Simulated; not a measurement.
# Fe(100) / 1 layer LiH / Pt(100) under bias, part 2 of 2

Wanted: I(V), the biased transmission and the potential profile of Fe(100) / 1 layer LiH / Pt(100).

unnamed code; plane-wave DFT, PBE+D3(BJ), PAW files, collinear spin; relaxation of a short slab with its lowest layers held; PAW set soft_1 (the session's first sound run).

So far. Step 2 (Relaxation of a short slab): The largest force component on a free atom ends at 0.0071 eV/Å, under the tolerance of 0.03, after 10 steps.

**3. Current against voltage**

Bulk layers are now laid under and over the relaxed middle, so that the leads repeat exactly. The density is solved on a 7×7 mesh with one point along the slab's normal, since vacuum closes the cell; the transmission takes a finer 20×20 mesh, because tunnelling weighs small parts of the zone. The current is taken at 300 K, and the energy step of 0.036 eV resolves that Fermi function; the density is filled with the wider smearing of 0.1 eV, which the coarser mesh needs. The outer part of each lead acts as a reservoir. Both signs of the bias are run because the two electrodes differ.

i

This step: plane-wave DFT, PBE, PAW files, collinear spin; density and current solved under bias between two reservoirs (Landauer), middle relaxed in a short slab, bulk layers laid on; PAW set soft_1.

System of this step: Fe(100) / 1 layer LiH / Pt(100). The cell holds 31 atoms: 16 Fe, 1 H, 1 Li and 13 Pt. Cell: a = 2.866 Å, b = 2.866 Å, c = 61.030 Å, α = 90.0°, β = 90.0°, γ = 90.0°. It derives from LiH and Fe and Pt. Regions: left lead, 16 atoms (16 Fe); barrier, 2 atoms (1 H and 1 Li); right lead, 13 atoms (13 Pt). Vacuum lies along c.

input.yaml reads:

```yaml
crystal:
  lattice:
    - [2.8665, 0.0, 0.0]
    - [0.0, 2.8665, 0.0]
    - [0.0, 0.0, 61.03000706]
  atoms:
    - { symbol: Fe, position: [0.5, 0.5, 0.1146976764], spin: 3.0 }
    - { symbol: Fe, position: [0.0, 0.0, 0.1381820256], spin: 3.0 }
    - { symbol: Fe, position: [0.5, 0.5, 0.1616663749], spin: 3.0 }
    - { symbol: Fe, position: [0.0, 0.0, 0.1851507241], spin: 3.0 }
    - { symbol: Fe, position: [0.5, 0.5, 0.2086350734], spin: 3.0 }
    - { symbol: Fe, position: [0.0, 0.0, 0.2321194226], spin: 3.0 }
    - { symbol: Fe, position: [0.5, 0.5, 0.2556037718], spin: 3.0 }
    - { symbol: Fe, position: [0.0, 0.0, 0.2790881211], spin: 3.0 }
    - { symbol: Fe, position: [0.5, 0.5, 0.3025724703], spin: 3.0 }
    - { symbol: Fe, position: [0.0, 0.0, 0.3260568196], spin: 3.0 }
    - { symbol: Fe, position: [0.5, 0.5, 0.3495411688], spin: 3.0 }
    - { symbol: Fe, position: [0.0, 0.0, 0.373025518], spin: 3.0 }
    - { symbol: Fe, position: [0.5, 0.5, 0.3965098673], spin: 3.0 }
    - { symbol: Fe, position: [0.0, 0.0, 0.4199942165], spin: 3.0 }
    - { symbol: Fe, position: [0.5, 0.5, 0.4445252342], spin: 3.0 }
    - { symbol: Fe, position: [0.0, 0.0, 0.4650590204], spin: 3.0 }
    - { symbol: H, position: [0.0, 0.0, 0.4944681915] }
    - { symbol: Li, position: [0.5, 0.5, 0.4951302184] }
    - { symbol: Pt, position: [0.0, 0.0, 0.5224989898] }
    - { symbol: Pt, position: [0.5, 0.5, 0.5545204461] }
    - { symbol: Pt, position: [0.0, 0.0, 0.5845915258] }
    - { symbol: Pt, position: [0.5, 0.5, 0.6146626056] }
    - { symbol: Pt, position: [0.0, 0.0, 0.6447336854] }
    - { symbol: Pt, position: [0.5, 0.5, 0.6748047652] }
    - { symbol: Pt, position: [0.0, 0.0, 0.7048758449] }
    - { symbol: Pt, position: [0.5, 0.5, 0.7349469247] }
    - { symbol: Pt, position: [0.0, 0.0, 0.7650180045] }
    - { symbol: Pt, position: [0.5, 0.5, 0.7950890843] }
    - { symbol: Pt, position: [0.0, 0.0, 0.8251601641] }
    - { symbol: Pt, position: [0.5, 0.5, 0.8552312438] }
    - { symbol: Pt, position: [0.0, 0.0, 0.8853023236] }
magnetization:
  spin_polarized: true
kpoints:
  mp_grid: { grid: [7, 7, 1] }
hamiltonian:
  xc: pbe
  pseudopotentials: { kind: paw, paw: { folder: soft_1 } }
scf:
  occupations: { method: fermi_dirac, width: 0.1 }
  max_iter: 80
output:
  current_voltage:
    leads: [[5, 7], [25, 27]]
    bias: [0.5, -0.5, 1.0, -1.0]
    kmesh: [20, 20]
    de: 0.036
    electrode_ends: [15, 18]
  write_potential: true
  write_density: true
  volumetric_format: npy
  elf: true
```

Launch:

```console
$ dft run input.yaml --threads 4 --pin off --max-ram 15360MiB --backend cpu --events-out ev --progress --plain --runs-dir out
```

Numbers of over 12 decimals in the logs are rounded to 6 here.

Log:

```text
[...]
Crystal: 31 atoms, lattice volume = 501.473 Å³
Basis set: ecut = 420 eV, 9807 PW (Γ)
Bands: 326, of which v1, the nominal top of the filled ones, is band 247 counted from 1 (246 counted from 0)
Symmetry: 8 space group operations
[...]
k-points: 10 of 49
[...]
Starting moments: Σ|m| = 48 μB on 16 of 31 sites
[...]
SCF iter   1: F=—  HF=-234735.768498 eV  |F-HF|=—  |Δ(HF+E_count)|=         —  Δρ=8.14e-2 (↑6.70e-2 ↓8.14e-2)  dr2=1.55e4  dr2_m=5.38e0  M=35.864 μB ∫|m|=36.729 μB  β_m=0.30  ethr=3.10e-3  ⟨swp⟩=6.7  Hψ=25772  notcnv=0  defer=399
[...]
SCF iter  21: F=-234727.580648 eV  HF=-234727.580648 eV  |F-HF|=9.58e-9  |Δ(HF+E_count)|=   1.05e-9  Δρ=5.20e-7 (↑3.48e-7 ↓5.20e-7)  dr2=9.13e-9  dr2_m=2.38e-10  M=37.116 μB ∫|m|=39.188 μB  ethr=6.60e-12  ⟨swp⟩=2.0  Hψ=10431  notcnv=0
SCF 1 converged in 21 iterations: F = -234727.580648 eV  dr2 = 9.13e-9
[...]
bias +0 V, iteration  1: dr2 3.89e-1 eV, mean Fermi level 14.9127 eV
bias +0 V, iteration  2: dr2 1.81e-1 eV, mean Fermi level 14.9135 eV
bias +0 V, iteration  3: dr2 2.35e-2 eV, mean Fermi level 14.9139 eV
bias +0 V, iteration  4: dr2 1.16e-2 eV, mean Fermi level 14.9157 eV
bias +0 V, iteration  5: dr2 1.01e-2 eV, mean Fermi level 14.9121 eV
bias +0 V, iteration  6: dr2 1.80e-3 eV, mean Fermi level 14.9159 eV
bias +0 V, iteration  7: dr2 7.44e-4 eV, mean Fermi level 14.9149 eV
bias +0 V, iteration  8: dr2 2.79e-4 eV, mean Fermi level 14.9149 eV
bias +0 V, iteration  9: dr2 1.37e-4 eV, mean Fermi level 14.9149 eV
bias +0 V, iteration 10: dr2 1.36e-5 eV, mean Fermi level 14.9149 eV
bias +0 V, iteration 11: dr2 1.72e-5 eV, mean Fermi level 14.9148 eV
bias +0 V, iteration 12: dr2 1.07e-5 eV, mean Fermi level 14.9149 eV
bias +0 V, iteration 13: dr2 8.83e-6 eV, mean Fermi level 14.9148 eV
bias +0 V, iteration 14: dr2 3.61e-6 eV, mean Fermi level 14.9148 eV
bias +0 V, iteration 15: dr2 1.01e-6 eV, mean Fermi level 14.9148 eV
bias +0 V, iteration 16: dr2 8.27e-7 eV, mean Fermi level 14.9148 eV
bias +0 V, iteration 17: dr2 6.43e-8 eV, mean Fermi level 14.9148 eV
bias +0.5 V, iteration  1: dr2 1.11e3 eV, mean Fermi level 14.9631 eV
bias +0.5 V, iteration  2: dr2 3.26e2 eV, mean Fermi level 14.9282 eV
bias +0.5 V, iteration  3: dr2 2.07e0 eV, mean Fermi level 14.9174 eV
bias +0.5 V, iteration  4: dr2 1.17e0 eV, mean Fermi level 14.9185 eV
bias +0.5 V, iteration  5: dr2 3.08e-2 eV, mean Fermi level 14.9314 eV
bias +0.5 V, iteration  6: dr2 2.94e-2 eV, mean Fermi level 14.9244 eV
bias +0.5 V, iteration  7: dr2 3.20e-2 eV, mean Fermi level 14.9229 eV
bias +0.5 V, iteration  8: dr2 4.48e-2 eV, mean Fermi level 14.9268 eV
bias +0.5 V, iteration  9: dr2 6.10e-3 eV, mean Fermi level 14.9219 eV
bias +0.5 V, iteration 10: dr2 7.61e-4 eV, mean Fermi level 14.9241 eV
bias +0.5 V, iteration 11: dr2 1.37e-4 eV, mean Fermi level 14.9241 eV
bias +0.5 V, iteration 12: dr2 1.40e-4 eV, mean Fermi level 14.9241 eV
bias +0.5 V, iteration 13: dr2 2.12e-4 eV, mean Fermi level 14.9240 eV
bias +0.5 V, iteration 14: dr2 1.75e-4 eV, mean Fermi level 14.9240 eV
bias +0.5 V, iteration 15: dr2 1.05e-4 eV, mean Fermi level 14.9240 eV
bias +0.5 V, iteration 16: dr2 3.83e-5 eV, mean Fermi level 14.9240 eV
bias +0.5 V, iteration 17: dr2 8.93e-6 eV, mean Fermi level 14.9240 eV
bias +0.5 V, iteration 18: dr2 6.24e-7 eV, mean Fermi level 14.9239 eV
bias +0.5 V, iteration 19: dr2 4.03e-7 eV, mean Fermi level 14.9239 eV
bias +0.5 V, iteration 20: dr2 8.46e-8 eV, mean Fermi level 14.9239 eV
bias -0.5 V, iteration  1: dr2 2.86e0 eV, mean Fermi level 14.9057 eV
bias -0.5 V, iteration  2: dr2 7.77e-1 eV, mean Fermi level 14.9045 eV
bias -0.5 V, iteration  3: dr2 3.82e-1 eV, mean Fermi level 14.9018 eV
[...]
bias -1 V, iteration 12: dr2 3.60e-3 eV, mean Fermi level 14.9055 eV
bias -1 V, iteration 13: dr2 3.98e-4 eV, mean Fermi level 14.9051 eV
bias -1 V, iteration 14: dr2 2.16e-5 eV, mean Fermi level 14.9048 eV
bias -1 V, iteration 15: dr2 4.59e-5 eV, mean Fermi level 14.9048 eV
bias -1 V, iteration 16: dr2 5.26e-5 eV, mean Fermi level 14.9048 eV
bias -1 V, iteration 17: dr2 9.88e-6 eV, mean Fermi level 14.9048 eV
bias -1 V, iteration 18: dr2 2.43e-6 eV, mean Fermi level 14.9048 eV
bias -1 V, iteration 19: dr2 6.72e-6 eV, mean Fermi level 14.9048 eV
bias -1 V, iteration 20: dr2 1.76e-6 eV, mean Fermi level 14.9048 eV
bias -1 V, iteration 21: dr2 1.03e-7 eV, mean Fermi level 14.9048 eV
bias -1 V, iteration 22: dr2 1.73e-7 eV, mean Fermi level 14.9048 eV
bias -1 V, iteration 23: dr2 5.74e-8 eV, mean Fermi level 14.9048 eV
transmission: 570 of 5676 steps passed
transmission: 1136 of 5676 steps passed
[...]
transmission: 5808 of 5808 steps passed
[...]
SCF converged after 21 iterations
Magnetization: 37.1157 μB (265.5579 up, 228.4421 down)
Absolute magnetization: 39.1923 μB (∫|ρ↑−ρ↓|, with the PAW one-centre terms)
[...]
Per-site moments (μB) at R_I (Å): [(2.986447, 1.024016), (2.414667, 1.024016), (2.413574, 1.024016), (2.292548, 1.024016), (2.297213, 1.024016), (2.275494, 1.024016), (2.279303, 1.024016), (2.271436, 1.024016), (2.274687, 1.024016), (2.274334, 1.024016), (2.281500, 1.024016), (2.308774, 1.024016), (2.309320, 1.024016), (2.451913, 1.024016), (2.173421, 0.983003), (2.116665, 0.740372), (-0.00982906, 0.705672), (-0.0055 [...]
Free energy (F): -234727.580648 eV
[...]
Internal energy: -234726.381570 eV  (E = F + TS)
E sigma→0 (E₀):  -234726.981109 eV
Entropy (-TS):   -1.199078 eV (-38.680 meV/atom)
Fermi energy:    14.907552 eV
[...]
--- Band table (eV; the first three rows and the last of 20) ---
  k-point 0 ↑: bands = [... 243 lower, 13.8658, 13.9254, 13.9260, 13.9260, 14.0173, 14.0766, 14.0820, 14.1406, ... 75 higher]
  k-point 1 ↑: bands = [... 243 lower, 13.8234, 13.8354, 13.8596, 13.8796, 13.9065, 13.9585, 13.9976, 14.0003, ... 75 higher]
  k-point 2 ↑: bands = [... 243 lower, 13.8766, 13.9053, 13.9356, 13.9469, 13.9673, 13.9863, 13.9985, 14.0351, ... 75 higher]
  k-point 9 ↓: bands = [... 243 lower, 16.6657, 16.7314, 16.7550, 16.8221, 16.8311, 16.8412, 16.8429, 16.8462, ... 75 higher]
--- Current–voltage curve ---
  leads      : [5, 7] from 7.00 to 25.63 and [25, 27] from 33.84 to 54.03 Å, reservoirs outside 18.86 and 41.18
  electrodes : end at 28.38 and 31.89 Å
  density    : 347 bands, filled at a thermal energy of 1.000e-1 eV; current at 300 K
  bias (V)   current (A)   every other point   every other energy   edges, levels   drop (V)   electrons moved   misfit (meV)   iterations
        +0      0.0000e0            0.0000e0             0.0000e0        0.0000e0     +0.000            0.00e0           46.8   17
      +0.5     1.3172e-5           1.3894e-5            1.3157e-5       7.9760e-8     +0.415           7.01e-3           52.9   20
      -0.5    -1.1117e-5          -1.1085e-5           -1.1108e-5       7.6211e-8     -0.443          -4.73e-3           50.4   21
        +1     2.6797e-5           2.6909e-5            2.6793e-5       1.8879e-7     +0.816           1.79e-2           61.0   20
        -1    -2.3689e-5          -2.3740e-5           -2.3691e-5       3.7961e-8     -0.879          -1.33e-2           52.4   23
  At 0 V the conductance is 2.6553e-5 S, 3.2316e14 S/m².
```

Run time: 2.2 h. Hardware: 4 threads of Arm Neoverse V1, shared host; peak memory 6.1 GiB.

This step gave:

```
free energy                 : -234727.5806 eV
energy at zero smearing     : -234726.9811 eV
Fermi energy                : 14.91 eV
magnetization               : 37.12 μB
absolute magnetization      : 39.19 μB
conductance at 0 V          : 3.23e14 S/m²
conductance at 0 V per cell : 0.3427 G₀
current at 0.5 V            : 1.32e-5 A
voltage drop at 0.5 V       : 0.4154 V
current at -0.5 V           : -1.11e-5 A
voltage drop at -0.5 V      : -0.4433 V
current at 1 V              : 2.68e-5 A
voltage drop at 1 V         : 0.8165 V
current at -1 V             : -2.37e-5 A
voltage drop at -1 V        : -0.8788 V
cell area                   : 8.217 Å²
```

Cell area 8.217 Å². The current through one cell by bias:

| bias (V) | I (μA) | current ampere up (μA) | current_ampere down (μA) |
| --- | --- | --- | --- |
| -1.000 | -23.7 | -19.7 | -4.00 |
| -0.500 | -11.1 | -9.66 | -1.46 |
| 0.000 | 0 | 0 | 0 |
| 0.500 | 13.2 | 10.9 | 2.22 |
| 1.000 | 26.8 | 20.9 | 5.92 |

Curves for up to five of the biases; the window between the two Fermi levels is ±V/2. Table of transmission per spin, zone mean, spin up by energy, zero at the mean Fermi level; read off at these points:

| energy (eV) | 0 V | 0.5 V | -0.5 V | 1 V | -1 V |
| --- | --- | --- | --- | --- | --- |
| -0.792 | - | - | - | 0.356 | 0.464 |
| -0.684 | - | - | - | 0.399 | 0.486 |
| -0.576 | - | - | - | 0.452 | 0.488 |
| -0.468 | - | 0.584 | 0.440 | 0.510 | 0.434 |
| -0.324 | - | 0.522 | 0.464 | 0.503 | 0.387 |
| -0.216 | 0.568 | 0.554 | 0.441 | 0.535 | 0.392 |
| -0.108 | 0.519 | 0.560 | 0.464 | 0.507 | 0.445 |
| 0.000 | 0.561 | 0.564 | 0.518 | 0.500 | 0.486 |
| 0.108 | 0.586 | 0.570 | 0.527 | 0.555 | 0.568 |
| 0.180 | 0.587 | 0.586 | 0.544 | 0.591 | 0.624 |
| 0.216 | 0.576 | 0.587 | 0.574 | 0.558 | 0.622 |
| 0.324 | - | 0.597 | 0.628 | 0.587 | 0.609 |
| 0.468 | - | 0.636 | 0.611 | 0.612 | 0.628 |
| 0.576 | - | - | - | 0.613 | 0.639 |
| 0.684 | - | - | - | 0.618 | 0.627 |
| 0.792 | - | - | - | 0.591 | 0.645 |

Curves for up to five of the biases; the window between the two Fermi levels is ±V/2. Table of transmission per spin, zone mean, spin down by energy, zero at the mean Fermi level; read off at these points:

| energy (eV) | 0 V | 0.5 V | -0.5 V | 1 V | -1 V |
| --- | --- | --- | --- | --- | --- |
| -0.792 | - | - | - | 0.239 | 0.117 |
| -0.720 | - | - | - | 0.280 | 0.0864 |
| -0.648 | - | - | - | 0.288 | 0.0884 |
| -0.540 | - | 0.280 | 0.0912 | 0.223 | 0.0865 |
| -0.468 | - | 0.263 | 0.0611 | 0.225 | 0.0941 |
| -0.396 | - | 0.246 | 0.0545 | 0.239 | 0.0960 |
| -0.324 | - | 0.195 | 0.0766 | 0.210 | 0.0594 |
| -0.252 | 0.112 | 0.162 | 0.0983 | 0.184 | 0.0495 |
| -0.144 | 0.101 | 0.121 | 0.0892 | 0.176 | 0.0489 |
| -0.072 | 0.154 | 0.0811 | 0.0688 | 0.159 | 0.0516 |
| -0.036 | 0.167 | 0.0854 | 0.0672 | 0.142 | 0.0531 |
| 0.000 | 0.141 | 0.0879 | 0.0660 | 0.125 | 0.0544 |
| 0.072 | 0.0794 | 0.155 | 0.0593 | 0.114 | 0.0789 |
| 0.144 | 0.0544 | 0.113 | 0.0637 | 0.187 | 0.121 |
| 0.252 | 0.0656 | 0.0709 | 0.0613 | 0.105 | 0.149 |
| 0.324 | - | 0.0715 | 0.0813 | 0.0848 | 0.173 |
| 0.396 | - | 0.0736 | 0.110 | 0.0738 | 0.188 |
| 0.468 | - | 0.0761 | 0.109 | 0.0720 | 0.197 |
| 0.540 | - | 0.0673 | 0.127 | 0.0791 | 0.199 |
| 0.648 | - | - | - | 0.0853 | 0.250 |
| 0.720 | - | - | - | 0.0825 | 0.259 |
| 0.792 | - | - | - | 0.0860 | 0.285 |

Open channels of the leads at 0 V, zone mean against energy, zero at the Fermi level:

| energy (eV) | channels left up | channels_left down | channels right up | channels_right down |
| --- | --- | --- | --- | --- |
| -0.288 | 2.23 | 1.24 | 2.58 | 2.58 |
| -0.252 | 2.19 | 1.11 | 2.5 | 2.5 |
| -0.216 | 2.23 | 1.04 | 2.59 | 2.59 |
| -0.180 | 2.21 | 1.01 | 2.5 | 2.5 |
| -0.144 | 2.10 | 0.985 | 2.44 | 2.44 |
| -0.108 | 2.12 | 0.985 | 2.40 | 2.40 |
| -0.072 | 2.08 | 0.965 | 2.27 | 2.31 |
| -0.036 | 2.04 | 0.945 | 2.19 | 2.19 |
| 0.000 | 1.95 | 0.925 | 1.99 | 1.99 |
| 0.036 | 1.82 | 0.825 | 1.88 | 1.90 |
| 0.072 | 1.73 | 0.81 | 1.83 | 1.83 |
| 0.108 | 1.58 | 0.835 | 1.83 | 1.83 |
| 0.144 | 1.45 | 0.815 | 1.73 | 1.73 |
| 0.180 | 1.29 | 0.855 | 1.70 | 1.70 |
| 0.216 | 1.18 | 0.875 | 1.59 | 1.59 |
| 0.252 | 1.12 | 0.935 | 1.49 | 1.49 |
| 0.288 | 1.09 | 0.885 | 1.49 | 1.49 |

The Hartree potential energy less that at 0 V, planar mean by z:

| z (Å) | 0.5 V (eV) | -0.5 V (eV) | 1 V (eV) | -1 V (eV) |
| --- | --- | --- | --- | --- |
| 0 | 0.0124 | -0.0143 | 0.0282 | -0.0143 |
| 5 | 0.237 | -0.239 | 0.476 | -0.462 |
| 10 | 0.256 | -0.259 | 0.514 | -0.503 |
| 15 | 0.230 | -0.244 | 0.456 | -0.472 |
| 20 | 0.214 | -0.239 | 0.394 | -0.461 |
| 25 | 0.186 | -0.226 | 0.348 | -0.450 |
| 30 | -0.0405 | 0.126 | 0.0338 | 0.133 |
| 35 | -0.191 | 0.200 | -0.401 | 0.392 |
| 40 | -0.200 | 0.203 | -0.414 | 0.414 |
| 45 | -0.225 | 0.222 | -0.452 | 0.456 |
| 50 | -0.236 | 0.235 | -0.472 | 0.484 |
| 55 | -0.238 | 0.237 | -0.474 | 0.487 |
| 60 | -0.0354 | 0.0330 | -0.0668 | 0.0801 |

Spin density in the ca plane at fractional y = 0.000, with atoms of Fe and H and Pt within 0.2 Å of it.

Ten even steps from '0' (-0.1 e/Å³) to '9' (4.6 e/Å³), each cell a mean:
```
00026410000374100015620000000000000000000000
00001100000011000001100000000000000000000000
00000000000000000000000000000000000000000000
00000000000000000000000000000000000000000000
00000000000000000000000000000000000000000000
00000000000000000000000000000000000000000000
00013200000142000002310000000000000000000000
00039610000496100016930000000000000000000000
```
Columns run along c (16.0 Å, from fractional 0.35 to 0.61 of the cell), rows up along a (2.9 Å). Atoms in or near the plane, at fractional coordinates: Fe at (0.37, 0.00), Fe at (0.42, 0.00), Fe at (0.47, 0.00), H at (0.49, 0.00), Pt at (0.52, 0.00), Pt at (0.58, 0.00).

Electrostatic potential energy in the ca plane at fractional y = 0.000, with atoms of Fe and H and Pt within 0.2 Å of it. With pseudopotentials it is smooth inside the atoms' cores, unlike the true potential.

Values in eV, 5 rows by 16 columns, each cell a mean:
```
 13 -31  -5   9 -34   0  -1 -34   6   4 -38 -24  16   8 -46 -11
 16   6  13  16   5  14  14   5  16  16   3   7  16  15  -1  11
 17  16  16  17  16  16  16  15  17  17  15  15  16  16  14  16
 16  -6   8  14  -8  11  10  -8  14  15 -11  -2  16  14 -17   5
 11 -38 -10   7 -40  -3  -5 -40   1  -4 -44 -30  16   6 -51 -16
```
Columns run along c (16.0 Å, from fractional 0.35 to 0.61 of the cell; values clipped at the 3rd and 97th percentile), rows up along a (2.9 Å). Atoms in or near the plane, at fractional coordinates: Fe at (0.37, 0.00), Fe at (0.42, 0.00), Fe at (0.47, 0.00), H at (0.49, 0.00), Pt at (0.52, 0.00), Pt at (0.58, 0.00).

Valence density in the ca plane at fractional y = 0.000, with atoms of Fe and H and Pt within 0.2 Å of it. It is the smooth field of the valence electrons, not physical close to the nuclei.

Ten steps, logarithmic in the rise over the least value, from '0' (0 e/Å³) to '9' (27 e/Å³), each cell a mean:
```
85111279851115897312323677631000257774100024
52101145521112453101112455421000135653100013
11100111111011111000001232210111112321111111
10000000000011100000000111100111111111111111
11000111110011110000000121110111111211111111
31101123311111332100011344310001124442100012
74101267731113775211223577521000146764100014
96211389951115998313324677631000257875200025
```
Columns run along c (16.0 Å, from fractional 0.38 to 0.64 of the cell), rows up along a (2.9 Å). Atoms in or near the plane, at fractional coordinates: Fe at (0.42, 0.00), Fe at (0.47, 0.00), H at (0.49, 0.00), Pt at (0.52, 0.00), Pt at (0.58, 0.00).

The biased cycles converged, and the potential of a lead differs from one period to the next by at most 61 meV, more than the few hundredths of an eV wanted.

By hand: at 1 V the transmission averages 0.345 per spin between −V/2 and V/2, so I ≈ G0 T V = 7.748×10⁻⁵ S × 0.345 × 1 V = 2.7e-5 A, against 2.7e-5 A from the program's sum.

**4. Slope of the curve**

f

This step: plane-wave DFT, PBE, PAW files, collinear spin; density and current solved under bias between two reservoirs (Landauer), differences of the sweep; PAW set soft_1.

dI/dV by differences against bias:

| bias (V) | dI/dV by differences (G0 a cell) |
| --- | --- |
| -0.750 | 0.324 |
| -0.250 | 0.287 |
| 0.250 | 0.340 |
| 0.750 | 0.352 |

Rectification, by row:

| \|V\| (V) | I(+V) / \|I(-V)\| |
| --- | --- |
| 0.5 | 1.185 |
| 1 | 1.131 |

**5. What came out**

```yaml
conductance_at_0_v: 3.2e14 S/m²
current_density_at_minus_1_v: -2.88e14 A/m²
current_density_at_minus_0p5_v: -1.35e14 A/m²
current_density_at_0p5_v: 1.60e14 A/m²
current_density_at_1_v: 3.26e14 A/m²
voltage_drop_at_1_v: 0.816 V
```

The junction passes 3.3e14 A/m² at 1 V and has a conductance of 3.2e14 S/m² at 0 V. With 0.34 G0 per surface cell the junction lies between tunnelling and contact. 81.6 % of the bias falls between the cuts in the two leads at 1 V, the rest at the reservoirs. From 0.5 to 1 V in size, I/V changes by a factor of 1.0 on the positive branch (near linear) and 1.1 on the negative one (near linear). At ±1 V the current is 1.1 times larger when the lower lead has the higher Fermi level, and the half mesh gives the same sense (1.1). The leads' potential fails to repeat by up to 61 meV, more than the few hundredths of an eV wanted. On every other k-point the current differs by up to 5.5 % (at 0.5 V), a sign, though no proof, that the mesh serves. So thin a layer is no tunnel barrier yet. Spin-orbit coupling is left out, which matters for Pt. One magnetic start was tried, and the two spins conduct in parallel without mixing. The LiH is strained by -0.71 % in plane. Pt(100) is stretched by 3.4 % in plane to fit Fe(100).

[Logs are printed without paths, hosts, clocks, repeated set-up lines and the standing remarks that a program may print on its own settings, such as how far it seeks lower states.]

[Hosts, paths, dates, database ids (printed as entryN), source tags and the programs' standing remarks are cut or masked in the printed files.]
